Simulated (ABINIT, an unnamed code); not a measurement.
# Continuum reorganisation energy, barrier and mobility for a small-polaron hop between In sites in zinc-blende InF

## Problem

Zinc-blende InF is a hypothetical crystal with one In and one F atom in the primitive cell. If an excess electron in it were trapped on one In site by the polarisation it induces, it could move only by hopping, and the polarisation would have to move with it. The energy this takes sets a barrier, and the barrier largely decides whether such a material could carry a useful current. Whether the electron does trap itself is a separate question, left open here.

Treat the surroundings as a dielectric continuum with a spherical cavity round each of two neighbouring In sites. The dielectric constants and the attempt frequency are computed values from density-functional theory in the local-density approximation (LDA).

| quantity | symbol | value | unit | origin |
| --- | --- | --- | --- | --- |
| distance between neighbouring In sites | R | 4.044 | Å | from the cell |
| radius of the cavity round each site | a | 1.58 | Å | chosen condition |
| electronic dielectric constant (geometric mean) | ε_∞ | 6.336 | – | computed [1] |
| static dielectric constant (geometric mean) | ε_s | 14.55 | – | computed [1] |
| attempt frequency, taken as the highest zone-centre frequency that the run lists for the host | ν | 4.0 | THz | computed [1] |
| temperature | T | 300 | K | chosen condition |

[1] Computed: ABINIT 10.8.3, DFT LDA, scalar-relativistic, plane waves, JTH PAW pseudopotentials.

Constants: e^2/4πε_0 = 14.4 eV Å; k_B = 8.6173×10⁻⁵ eV/K.

1. Derive the reorganisation energy λ of the slow, ionic polarisation for a hop between the two sites, and evaluate it.
2. The closed formula counts some field energy inside the cavities. Find the leading correction.
3. Which barrier and which mobility at 300 K follow from λ alone?
4. Compare λ with a numerical integration of the field energy, and decide which input limits the result.

## Solution

### Energy stored in the slow polarisation

Moving the electron at fixed ions changes the displacement field by ΔD, the field of a charge +e at one site and −e at the other. In a linear medium the energy density is |ΔD|²/(2ε₀ε). Electrons alone respond with ε∞; once the ions have relaxed, the response is εₛ. The difference is the energy held by the ions:

λ = (1/2ε₀)(1/ε∞ − 1/εₛ) ∫|ΔD|² dV

The integral runs over the medium outside the cavities. The crystal is cubic, so one scalar describes each dielectric response. The fields are taken as those of point charges, undistorted by the cavity walls.

With the factor 1/2ε₀ included, each charge alone, integrated outside its own sphere, gives e²/(8πε₀a). The cross term over all space gives −e²/(4πε₀R). The sum is

λ = (e²/4πε₀)(1/ε∞ − 1/εₛ)(1/a − 1/R)

The dielectric (Pekar) factor is

1/ε* = 1/6.336 − 1/14.55 = 0.08910

and the geometric factor is

G = 1/(1.58 Å) − 1/(4.044 Å) = 0.3856 Å⁻¹

so that

λ = 14.4 eV Å × 0.08910 × 0.3856 Å⁻¹ = 0.495 eV

### Field inside the other cavity

The cross term needs no correction: over any sphere centred on one charge and not enclosing the other, the other's field has zero net flux, so the cross term inside each cavity vanishes. What remains is the squared field of each charge inside the other's cavity, which holds no medium.

Taking that field as constant over the cavity, one cavity contributes (1/8π)(1/R⁴)(4πa³/3) to the geometric factor. Two cavities give

δG ≈ a³/(3R⁴) = (1.58 Å)³ / [3 × (4.044 Å)⁴] = 0.00492 Å⁻¹

The corrected energy is

λ₂ = 14.4 eV Å × 0.08910 × (0.3856 − 0.00492) Å⁻¹ = 0.488 eV

### Barrier and mobility

Let x be the fraction of the slow polarisation that has moved to the new site. The energies with the electron on the old and the new site are λx² and λ(1 − x)². They cross at x = 1/2, at a height λ/4. With the closed formula for λ,

Eₐ = 0.495 eV / 4 = 0.124 eV

In adiabatic hopping the electron follows the ions each time they reach the crossing, so the rate to one neighbour is ν exp(−Eₐ/k_BT). Along a chain the diffusion coefficient is R² times this rate, and the Einstein relation gives

μ = eR²ν exp(−Eₐ/k_BT) / k_BT

The thermal energy and the Boltzmann factor are

k_BT = 8.6173×10⁻⁵ eV/K × 300 K = 0.02585 eV

exp(−0.124/0.02585) = exp(−4.797) = 0.008258

With R = 4.044×10⁻⁸ cm, ν = 4.0×10¹² s⁻¹ and k_BT/e = 0.02585 V,

μ = (4.044×10⁻⁸ cm)² × 4.0×10¹² s⁻¹ × 0.008258 / 0.02585 V = 0.0021 cm²/(V s)

The In sites actually form a face-centred cubic lattice. Twelve equal neighbours give a mean square displacement of 12R² times the single-hop rate per unit time. Setting this equal to 6D gives twice the chain's diffusion coefficient, and hence twice its mobility.

### Check of the field integral

The reference uses the same point-charge fields and dielectric constants, but integrates |ΔD|² numerically over the space outside both spheres. To repeat it, take cylindrical coordinates about the line through the sites, use the volume element 2πρ dρ dz, and omit all points closer than a to either site.

| quantity | by hand | reference | unit | hand value less reference |
| --- | --- | --- | --- | --- |
| two-sphere formula | 0.495 | 0.487 (a) | eV | +0.0080 (+1.6 %) |
| with the leading cavity correction | 0.488 | 0.487 (a) | eV | +0.0010 (+0.2 %) |

(a) Numerical integral of |ΔD|² over the space outside both spheres.

The closed formula is 0.008 eV too high, as it must be when it includes extra positive field energy. The cavity correction removes most of this excess. It leaves a little behind because the squared field, averaged over a cavity, is somewhat larger than its value at the centre. This confirms the geometry of the integral; it does not test the continuum picture or the inputs.

### What limits the result

The continuum is strained at this distance. In the zinc-blende structure the nearest F ions lie roughly 2.5 Å from an In site, outside the chosen cavity, so the model places polarisable medium where there are no ions to move. Changes in the In–F bond lengths add to λ and reduce μ, though part of that shell's polar response is already in the continuum and should not be counted twice. Electronic coupling between the sites acts the other way: it lowers the crossing by about its own size, and a coupling of one k_BT would raise μ nearly threefold.

LDA commonly overestimates ε∞. If it were 10 % too high here, with the ionic part εₛ − ε∞ unchanged, the true λ would be about 15 % larger and μ about half as large. The frequency matters less, since μ is only proportional to ν. The tabulated value comes from the list of modes without the long-range electric field, so it is the transverse frequency. The longitudinal mode, which couples to the field of the moving charge, lies at about 6 THz in the same calculation; using it would raise μ by about half.

The cavity radius is the weakest input, because it is chosen rather than computed. From the closed formula,

d ln λ / d ln a = −R/(R − a) ≈ −1.6

Raising a to about 2 Å, where the cavities almost touch, lowers λ by about a third and raises μ about fivefold. The continuum part therefore points to a reorganisation energy of some tenths of an eV and a barrier near 0.1 eV, while the mobility is fixed only to an order of magnitude, even before bond-length changes and electronic coupling are included.

Measured cost of this study's runs, whether or not they are used above (LDA, InF, 2 atoms), on shared hosts:

| program | run | k-mesh | cutoff | hardware | wall time |
| --- | --- | --- | --- | --- | --- |
| unnamed code | cell relaxation | 8×8×8 | 420 eV | 4 threads of Arm Neoverse V1 | 2 s |

Each time is that of one step. Some steps read the files of earlier runs, which need not all be listed here.
